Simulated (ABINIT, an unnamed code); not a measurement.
## SiPb2: heat capacity C_V against temperature, fitted and tested on a withheld row

The structure was built from a prototype and need not be the compound's stable phase.

System: SiPb2, 1 Si and 2 Pb in the cell, space group Fm-3m. Cell as run: a = 4.856, b = 4.856, c = 4.856 Å, angles 60.0, 60.0, 60.0°, 3 atoms.

Method: DFT LDA, scalar-relativistic, plane waves, HGH norm-conserving pseudopotentials (ABINIT 10.8.3). Settings shared by all rows: cutoff 20 Ha, 6×6×6 k-mesh, nonlocal form spherical harmonics, fermi-dirac occupations, smearing width 0.01 Ha, 2×2×2 q-mesh, DOS mesh 11×11×11. On other potentials, and in a cell that was not relaxed for them, the second run differs strongly on some modes. ABINIT HGH and the unnamed code, PseudoDojo differ by 9.5 cm⁻¹ in the root mean square and by 17.5 cm⁻¹ at most, 9.9 % of the highest mode compared (acoustic modes at Γ left out; ABINIT's values are those before the sum rule); the two use different potentials, and the cell was not relaxed for the second set. These are harmonic frequencies: anharmonic shifts and widths and the lattice's thermal expansion are left out. Spin-orbit coupling is left out, which can matter for the heavy elements here. The HGH files keep few electrons and have no core correction, which is cheap but rough for Pb.

Harmonic thermodynamic functions per atom, summed over the density of states scaled to three modes an atom; melting is ignored.

Computed values, one withheld:

```tsv
temperature (K)	heat capacity C_V (J/mol-atom/K)
0	0.00
50	15.74
100	21.35
200	?
300	24.47
400	24.67
500	24.77
600	24.82
700	24.85
800	24.88
900	24.89
1000	24.90
```

What heat capacity C_V should the row at temperature = 200 K hold? Fit a suitable law to the other rows.

**Law.** At high temperature the harmonic heat capacity approaches 3R as C_V = 3R (1 − Θ²/20T² + b/T⁴), a parabola in 1/T², with Θ the second-moment Debye temperature. Only rows above 0.85 × 3R are used. In symbols, C_V = c0 + c1 w + c2 w², w = 10⁴/T², with heat capacity C_V in J/mol-atom/K.

**Fit.** Least squares on 9 rows gives c0 = 24.9427, c1 = -4.3595 and c2 = 0.7668.

```tsv
temperature (K)	w	computed	fit	computed − fit
100	1	21.35	21.350	0.000
300	0.11111	24.47	24.468	0.002
400	0.0625	24.67	24.673	-0.003
500	0.04	24.77	24.770	0.000
600	0.027778	24.82	24.822	-0.002
700	0.020408	24.85	24.854	-0.004
800	0.015625	24.88	24.875	0.005
900	0.012346	24.89	24.889	0.001
1000	0.01	24.90	24.899	0.001
```

The intercept, 24.94, stands against 3R = 24.94 J/(mol K). From the linear term, Θ = √(−20 × 10⁴ c1 / c0) = 187 K.

**Prediction.** At temperature = 200 K, w = 0.25, so the law predicts 23.901 J/mol-atom/K. The computed value is 23.90 J/mol-atom/K, within one unit of its last digit of the prediction. The row lies between fitted rows, so this is an interpolation. The miss is of the size of the rounding of the printed values.

Measured cost of this study's runs, whether or not they are used above (ABINIT, LDA, SiPb2, 3 atoms, k-mesh 6×6×6, cutoff 20 Ha), on shared hosts:

| run | q-mesh | hardware | wall time |
| --- | --- | --- | --- |
| single point | – | 4 MPI ranks of Arm Neoverse V1 | 5.2 s |
| phonons by linear response | 2×2×2 | 4 MPI ranks of Arm Neoverse V1 | 5 min |
| phonon density of states | 2×2×2 | 1 thread of Arm Neoverse V1 | 0.59 s |

Each time is that of one step. Some steps read the files of earlier runs, which need not all be listed here.

[Host names and launcher messages were left out of these logs when they were recorded.]

[Logs are printed without paths, hosts, clocks, repeated set-up lines and the standing remarks that a program may print on its own settings, such as how far it seeks lower states.]

[Hosts, paths, dates, database ids (printed as entryN), source tags and the programs' standing remarks are cut or masked in the printed files.]
